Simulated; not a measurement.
# Calculated records

```xyz
12
Lattice="3.083 0.000 0.000 -1.541 2.670 0.000 0.000 0.000 33.309" Properties=species:S:1:pos:R:3 subject="Stack of Nb2NOF MXene under TaGe2N4, shifted by two thirds of the diagonal in a perpendicular field" method="plane-wave DFT, r2SCAN-D4, built-in PAW (and 1 further level or step)" program="unnamed code" settings_of_one_run="cutoff 500 eV, 18×18×1 k-mesh, smearing width 0.05 eV, collinear spin, 2 layers, PAW set soft 2, starting moments 0 0 0 -0 0 0.01 0.01 0.01 0.35 0.01 0 0.01 μB" cost="9 runs, 45 min in all on 4 threads of Arm Neoverse V1, shared host (the runs of this entry)" notes="The run is spin-polarised, with a total moment of 0.96 μB a cell (absolute 0.99). The program’s warnings: stability check not made and xc potential rough in thin density. There is no gap over 0.03 eV, with or without the field. For an open d or f shell that can be the fault of a semilocal functional without a Hubbard term. Spin-orbit coupling is left out, which matters for the bands of elements this heavy. The outer anions sit over the metal atoms, one of several polytypes of such layers and not the lowest for every compound. The MXene’s terminations sit over the metal atoms of its far layer; the site over carbon or nitrogen, which some compounds prefer, was not run." gap_without_field="none" work_function_upper_face="5.13 eV" step_between_the_vacuum_levels="0.740 eV" equivalent_conductor_thickness_atoms_held="15.8 Å"
F     0.000    1.780    9.000
Nb    1.541    0.890   10.409
N     0.000    0.000   11.489
Nb    0.000    1.780   12.702
O     1.541    0.890   13.765
N     1.541    0.890   17.032
Ge    0.000    0.000   17.589
N     0.000    0.000   19.453
Ta    1.541    0.890   20.666
N     0.000    0.000   21.881
Ge    0.000    0.000   23.744
N     1.541    0.890   24.309
```

[Logs are printed without paths, hosts, clocks, repeated set-up lines and the standing remarks that a program may print on its own settings, such as how far it seeks lower states.]

[Hosts, paths, dates, database ids (printed as entryN), source tags and the programs' standing remarks are cut or masked in the printed files.]

[Maps of the electrostatic potential energy from the program leave out the sawtooth potential of an applied field or a dipole correction, so their vacuum need not be flat; planar profiles and work functions include it.]
